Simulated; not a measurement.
# Interface layers in TaN/ZnO/TaN, part 6 of 6

The clean TaN/ZnO/TaN junction against two with a changed interface. Both electrodes are TaN rock salt(111); the barrier is ZnO wurtzite(0001) (whole bilayers). In the first transport cell, after relaxation, the nearest pair of electrode and barrier is Ta–O at 2.05 Å, along the normal, at the lower face and Ta–Zn at 2.91 Å, at a slant, at the upper one. Added layers are forced onto the same net, whatever their own spacing. All share a net of side 3.125 Å, which strains the lower electrode by +0.0 % and the barrier by -5.0 %, against typed lattice constants near PBE's. The first steps treat the bulk electrodes alone.

PBE DFT, plane waves, PAW files (the session's first sound run).

So far, transmission at the Fermi level (a spin, zone mean): step 4 (transmission over a wide range of energy, inserted clean, atomic planes in the …) 0.0320; step 5 (conductance on a fine mesh, inserted clean, atomic planes in the barrier 8) 0.0211; step 7 (transmission over a wide range of energy, inserted 1 monolayer of V at the left …) 0.00411; step 8 (conductance on a fine mesh, inserted 1 monolayer of V at the left face, gap …) 0.00595.

### 9. Relaxation, 17 atoms, spin collinear, start atoms

This step: PBE DFT, plane waves, PAW files.

System of this step: TaN/1 monolayer of Ni/ZnO/TaN. The cell holds 17 atoms: 4 N, 4 Ta, 1 Ni, 4 O and 4 Zn. Cell: a = 3.125 Å, b = 3.125 Å, c = 39.237 Å, α = 90.0°, β = 90.0°, γ = 120.0°. Vacuum lies along c.

The new interface needs a relaxation of its own, since bond lengths at the faces set the dipole and the overlap. A short slab in vacuum serves: only the barrier and the layers next to it are taken over, and later cells can add or drop layers in the barrier's middle. The dipole correction removes the field that unlike faces would set up across the vacuum.

input.yaml reads:

```yaml
crystal:
  lattice:
    - [3.125, 0.0, 0.0]
    - [-1.5625, 2.7063293868, 0.0]
    - [0.0, 0.0, 39.2372672635]
  atoms:
    - { symbol: "N", position: [0.0, 0.0, 0.2038877974] }
    - { symbol: Ta, position: [0.33333333, 0.66666667, 0.2364094768] }
    - { symbol: "N", position: [0.66666667, 0.33333333, 0.2689311562] }
    - { symbol: Ta, position: [0.0, 0.0, 0.3014528356] }
    - { symbol: Ni, position: [0.33333333, 0.66666667, 0.3622190727], spin: 0.7 }
    - { symbol: O, position: [0.33333333, 0.66666667, 0.4119167233] }
    - { symbol: Zn, position: [0.66666667, 0.33333333, 0.4286948454] }
    - { symbol: O, position: [0.66666667, 0.33333333, 0.4818255653] }
    - { symbol: Zn, position: [0.33333333, 0.66666667, 0.4986036873] }
    - { symbol: O, position: [0.33333333, 0.66666667, 0.5517344072] }
    - { symbol: Zn, position: [0.66666667, 0.33333333, 0.5685125292] }
    - { symbol: O, position: [0.66666667, 0.33333333, 0.6216432491] }
    - { symbol: Zn, position: [0.33333333, 0.66666667, 0.6384213712] }
    - { symbol: Ta, position: [0.66666667, 0.33333333, 0.6985471644] }
    - { symbol: "N", position: [0.0, 0.0, 0.7310688438] }
    - { symbol: Ta, position: [0.33333333, 0.66666667, 0.7635905232] }
    - { symbol: "N", position: [0.66666667, 0.33333333, 0.7961122026] }
magnetization:
  spin_polarized: true
kpoints:
  mp_grid: { grid: [8, 8, 1] }
scf:
  occupations: { method: fermi_dirac, width: 0.1 }
  max_iter: 150
hamiltonian:
  xc: pbe
efield:
  axis: 3
  dipole_correction: true
relax:
  f_tol: 0.04
  max_steps: 60
output:
  forces: true
```

Launch:

```console
> dft run input.yaml --threads 8 --pin off --max-ram 24576MiB --backend cpu --events-out ev --progress --plain --runs-dir out
```

Numbers of over 12 decimals in the logs are rounded to 6 here.

Log:

```text
[...]
Crystal: 17 atoms, lattice volume = 331.841 Å³
Basis set: ecut = 420 eV, 6443 PW (Γ), exchange–correlation on 48×48×540 points (8 copies of the dense FFT grid, shifted against one another)
Bands: 99, of which v1, the nominal top of the filled ones, is band 81 counted from 1 (80 counted from 0)
[...]
- { symbol: O, position: [0.666667, 0.333333, 0.616871] }
    - { symbol: Zn, position: [0.333333, 0.666667, 0.639121] }
    - { symbol: Ta, position: [0.666667, 0.333333, 0.696969] }
    - { symbol: N, position: [-7.5951066604975135e-19, 0, 0.729434] }
    - { symbol: Ta, position: [0.333333, 0.666667, 0.763645] }
    - { symbol: N, position: [0.666667, 0.333333, 0.786831] }
[key lines of the parts left out:]
SCF converged after 8 iterations
Magnetization: -0.0000 μB (81.0000 up, 81.0000 down)
Free energy (F): -62656.827061 eV
Fermi energy:    6.014656 eV
Dipole field:    D = 0.001230 V/Å  (p = 0.002255 e·Å, saw-weighted, corrected)
Work function:   Φ+ = 5.6010 eV   Φ− = 5.6494 eV
```

Run time: 98 s. Hardware: 8 threads of Arm Neoverse V2, shared host; peak memory 1.8 GiB; 13 min of CPU time.

Relaxation path:

| step | energy less that of the first step (eV) | largest force component (eV/Å) |
| --- | --- | --- |
| 1 | 0.0000 | 5.0487 |
| 2 | -2.1813 | 1.3723 |
| 3 | -2.6852 | 0.6267 |
| 4 | -2.8586 | 0.5010 |
| 5 | -2.8862 | 0.2203 |
| 6 | -2.8973 | 0.0505 |
| 7 | -2.8972 | 0.0766 |
| 8 | -2.8973 | 0.0505 |
| 9 | -2.8972 | 0.0782 |
| 10 | -2.8976 | 0.0049 |

Relaxation steps 7, 9 were tried and not accepted.

The run keeps the 6 symmetry operations that it works with, so distortions that break them were not tested.

The atoms that moved most (Å):

| atom | dx | dy | dz | length |
| --- | --- | --- | --- | --- |
| N1 | 0.000 | 0.000 | 0.654 | 0.654 |
| Ta4 | 0.000 | 0.000 | 0.415 | 0.415 |
| N3 | 0.000 | 0.000 | 0.372 | 0.372 |
| N17 | 0.000 | 0.000 | -0.364 | 0.364 |
| Ta2 | 0.000 | 0.000 | 0.288 | 0.288 |
| O8 | 0.000 | 0.000 | -0.218 | 0.218 |
| O6 | 0.000 | 0.000 | -0.215 | 0.215 |
| O10 | 0.000 | 0.000 | -0.201 | 0.201 |

The largest force component on a free atom ends at 0.0049 eV/Å. The work functions of the outer faces are 5.65 and 5.60 eV.

### 10. T(E) of the junction, inserted 1 monolayer of Ni at the left face, gap between the electrodes 15.1 Å

This step: PBE DFT, plane waves, PAW files; ballistic transmission by layer matching between semi-infinite leads.

System of this step: TaN/1 monolayer of Ni/ZnO/TaN. The cell holds 39 atoms: 16 Ta, 14 N, 1 Ni, 4 O and 4 Zn. Cell: a = 3.125 Å, b = 3.125 Å, c = 64.796 Å, α = 90.0°, β = 90.0°, γ = 120.0°. Regions: left electrode, 15 atoms (8 Ta and 7 N); barrier, 9 atoms (1 Ni, 4 O and 4 Zn); right electrode, 15 atoms (8 Ta and 7 N). Vacuum lies along c.

A wide window again for the changed junction, to set beside the clean one.

input.yaml reads:

```yaml
crystal:
  lattice:
    - [3.125, 0.0, 0.0]
    - [-1.5625, 2.7063293868, 0.0]
    - [0.0, 0.0, 64.7963130794]
  atoms:
    - { symbol: Ta, position: [0.33333333, 0.66666667, 0.108030838] }
    - { symbol: "N", position: [0.66666667, 0.33333333, 0.1276778747] }
    - { symbol: Ta, position: [0.0, 0.0, 0.1473249114] }
    - { symbol: "N", position: [0.33333333, 0.66666667, 0.1669719481] }
    - { symbol: Ta, position: [0.66666667, 0.33333333, 0.1866189848] }
    - { symbol: "N", position: [0.0, 0.0, 0.2062660215] }
    - { symbol: Ta, position: [0.33333333, 0.66666667, 0.2259130582] }
    - { symbol: "N", position: [0.66666667, 0.33333333, 0.2455600949] }
    - { symbol: Ta, position: [0.0, 0.0, 0.2652071316] }
    - { symbol: "N", position: [0.33333333, 0.66666667, 0.2848541683] }
    - { symbol: Ta, position: [0.66666667, 0.33333333, 0.3045012049] }
    - { symbol: "N", position: [0.0, 0.0, 0.3241482416] }
    - { symbol: Ta, position: [0.33333333, 0.66666667, 0.3437952783] }
    - { symbol: "N", position: [0.66666667, 0.33333333, 0.363442315] }
    - { symbol: Ta, position: [0.0, 0.0, 0.3837994815] }
    - { symbol: Ni, position: [0.33333333, 0.66666667, 0.4114683123], spin: 0.7 }
    - { symbol: O, position: [0.33333333, 0.66666667, 0.4409642703] }
    - { symbol: Zn, position: [0.66666667, 0.33333333, 0.4527912074] }
    - { symbol: O, position: [0.66666667, 0.33333333, 0.4832480003] }
    - { symbol: Zn, position: [0.33333333, 0.66666667, 0.495397806] }
    - { symbol: O, position: [0.33333333, 0.66666667, 0.5258506403] }
    - { symbol: Zn, position: [0.66666667, 0.33333333, 0.5379827862] }
    - { symbol: O, position: [0.66666667, 0.33333333, 0.5683949818] }
    - { symbol: Zn, position: [0.33333333, 0.66666667, 0.5818685658] }
    - { symbol: Ta, position: [0.66666667, 0.33333333, 0.6168982579] }
    - { symbol: "N", position: [0.0, 0.0, 0.636557685] }
    - { symbol: Ta, position: [0.33333333, 0.66666667, 0.6562047217] }
    - { symbol: "N", position: [0.66666667, 0.33333333, 0.6758517584] }
    - { symbol: Ta, position: [0.0, 0.0, 0.6954987951] }
    - { symbol: "N", position: [0.33333333, 0.66666667, 0.7151458317] }
    - { symbol: Ta, position: [0.66666667, 0.33333333, 0.7347928684] }
    - { symbol: "N", position: [0.0, 0.0, 0.7544399051] }
    - { symbol: Ta, position: [0.33333333, 0.66666667, 0.7740869418] }
    - { symbol: "N", position: [0.66666667, 0.33333333, 0.7937339785] }
    - { symbol: Ta, position: [0.0, 0.0, 0.8133810152] }
    - { symbol: "N", position: [0.33333333, 0.66666667, 0.8330280519] }
    - { symbol: Ta, position: [0.66666667, 0.33333333, 0.8526750886] }
    - { symbol: "N", position: [0.0, 0.0, 0.8723221253] }
    - { symbol: Ta, position: [0.33333333, 0.66666667, 0.891969162] }
magnetization:
  spin_polarized: true
kpoints:
  mp_grid: { grid: [12, 12, 1] }
scf:
  occupations: { method: fermi_dirac, width: 0.1 }
  max_iter: 150
hamiltonian:
  xc: pbe
output:
  transmission:
    kmesh: [12, 12]
    e_range: [-3, 3]
    de: 0.1
    leads: [[6, 8], [31, 33]]
  dos: { projected: true, e_range: [-6, 5], de: 0.05 }
  write_potential: true
  write_density: true
  volumetric_format: npy
```

Log:

```text
[...]
Crystal: 39 atoms, lattice volume = 548.001 Å³
Basis set: ecut = 420 eV, 10633 PW (Γ)
Bands: 224, of which v1, the nominal top of the filled ones, is band 184 counted from 1 (183 counted from 0)
Symmetry: 6 space group operations
[...]
k-points: 19 of 144 (time reversal used)
[...]
Starting moments: Σ|m| = 0.7 μB on 1 of 39 sites
[...]
points     : 19, standing for a mesh of 12 x 12
[...]
channels       : 1.875000e0 up, 1.875000e0 down
[...]
slowest decay  : 0.0246 /Å at (0.3333, 0.3333)
[...]
channels       : 1.875000e0 up, 1.875000e0 down
[...]
slowest decay  : 0.0240 /Å at (0.3333, 0.3333)
  junction   : crystal 0 to crystal 1, 17.06 to 47.49 Å
    transmission   : 1.801799e-3 up, 1.801734e-3 down
[...]
[key lines of the parts left out:]
SCF converged after 16 iterations
Magnetization: 0.0000 μB (184.0000 up, 184.0000 down)
Free energy (F): -185698.960667 eV
Fermi energy:    13.941427 eV
```

Run time: 5.1 min. Hardware: 8 threads; peak memory 7.6 GiB.

Each spin. Table of transmission, zone mean by energy, zero at the Fermi level:

| energy (eV) | transmission, up | transmission, down |
| --- | --- | --- |
| -3.00 | 0.116 | 0.116 |
| -2.90 | 0.171 | 0.171 |
| -2.70 | 0.102 | 0.102 |
| -2.50 | 0.155 | 0.155 |
| -2.40 | 0.0894 | 0.0894 |
| -2.10 | 0.131 | 0.131 |
| -1.90 | 0.138 | 0.138 |
| -1.60 | 0.0841 | 0.0841 |
| -1.50 | 0.130 | 0.130 |
| -1.30 | 0.0795 | 0.0795 |
| -1.00 | 0.00874 | 0.00874 |
| -0.70 | 0.00261 | 0.00261 |
| -0.40 | 0.00163 | 0.00163 |
| -0.10 | 0.00160 | 0.00160 |
| 0.00 | 0.00180 | 0.00180 |
| 0.10 | 0.00213 | 0.00213 |
| 0.40 | 0.00651 | 0.00651 |
| 0.70 | 0.0156 | 0.0156 |
| 1.00 | 0.0340 | 0.0340 |
| 1.30 | 0.0150 | 0.0150 |
| 1.60 | 0.0428 | 0.0428 |
| 1.90 | 0.0286 | 0.0286 |
| 2.10 | 0.00884 | 0.00884 |
| 2.40 | 0.0225 | 0.0225 |
| 2.70 | 0.0217 | 0.0217 |
| 3.00 | 0.0229 | 0.0229 |

At the Fermi level the transmission is 0.0018 (up) and 0.0018 (down), as a zone mean for one spin on this coarse mesh. In the worse lead the potential repeats within 25.4 meV, which the program flags as too much for a lead, so G carries that doubt.

### 11. Conductance, inserted 1 monolayer of Ni at the left face, gap between the electrodes 15.1 Å

The conductance of the changed junction, on the mesh and energies of the first conductance run.

input.yaml, as its differences from that of step 10:

```diff
@@ -56,9 +56,5 @@
   transmission:
-    kmesh: [12, 12]
-    e_range: [-3, 3]
-    de: 0.1
+    kmesh: [30, 30]
+    e_range: [-0.26, 0.27]
+    de: 0.0375
     leads: [[6, 8], [31, 33]]
-  dos: { projected: true, e_range: [-6, 5], de: 0.05 }
-  write_potential: true
-  write_density: true
-  volumetric_format: npy
```

Log:

```text
[...]
Crystal: 39 atoms, lattice volume = 548.001 Å³
Basis set: ecut = 420 eV, 10633 PW (Γ)
Bands: 224, of which v1, the nominal top of the filled ones, is band 184 counted from 1 (183 counted from 0)
Symmetry: 6 space group operations
[...]
k-points: 19 of 144 (time reversal used)
[...]
Starting moments: Σ|m| = 0.7 μB on 1 of 39 sites
[...]
slowest decay  : 0.0249 /Å at (0.3333, 0.3333)
[...]
filled         : 21.6 meV under the level at which it is neutral
    channels       : 1.846667e0 up, 1.846667e0 down
[...]
slowest decay  : 0.0244 /Å at (0.3333, 0.3333)
  junction   : crystal 0 to crystal 1, 17.06 to 47.49 Å
    transmission   : 1.825130e-3 up, 1.825062e-3 down
[...]
resistance     : 5.9398e-1 Ω µm² beyond half of each lead's own
[key lines of the parts left out:]
SCF converged after 16 iterations
Magnetization: 0.0000 μB (184.0000 up, 184.0000 down)
Free energy (F): -185698.960667 eV
Fermi energy:    13.941427 eV
```

Wall time 6 min (8 threads); peak memory 6.5 GiB; 44 min of CPU time.

G = 1.7e12 S/m² (1/G = 0.595 Ω µm²), 0.087 times the clean junction. The largest error estimate is 6.9 %, from the leads' potential steps. In the worse lead the potential repeats within 25.4 meV, which the program flags as too much for a lead, so G carries that doubt.

### 12. The runs side by side

This step: Conductance with and without an inserted layer.

No new run: the results side by side.

Ladder, by row:

| level | run | G (S/m²) | resistance beyond half of each lead's own (Ω µm²) | core seconds |
| --- | --- | --- | --- | --- |
| clean | converged | 1.94e13 | 0.05106 | 1035 |
| 1 monolayer of V at the left face | converged | 5.71e12 | 0.1744 | 1012 |
| 1 monolayer of Ni at the left face | converged | 1.68e12 | 0.594 | 2622 |

### 13. What came out

```json
{
  "conductance, clean": "1.9e13 S/m²",
  "conductance, 1 monolayer of V at the left face": "5.7e12 S/m²",
  "conductance, 1 monolayer of Ni at the left face": "1.7e12 S/m²"
}
```

What this shows: With 1 monolayer of V at the left face the conductance is 0.30 times that of the clean junction. With 1 monolayer of Ni at the left face the conductance is 0.087 times that of the clean junction. The program's largest error estimate on these conductances is 73 %, from the mesh across the current, in the run that gave 5.7e12 S/m². In 1 of these 3 runs a lead's potential steps by more than 25 meV, which the program flags as too much. No spin-orbit coupling, phonons, disorder or image charges enter; the interfaces are ordered, one cell wide and lattice-matched by strain. Semilocal gaps are too small, which can bring a band edge of the barrier nearer to the Fermi level than it is.

[Logs are printed without paths, hosts, clocks, repeated set-up lines and the standing remarks that a program may print on its own settings, such as how far it seeks lower states.]

[Hosts, paths, dates, database ids (printed as entryN), source tags and the programs' standing remarks are cut or masked in the printed files.]
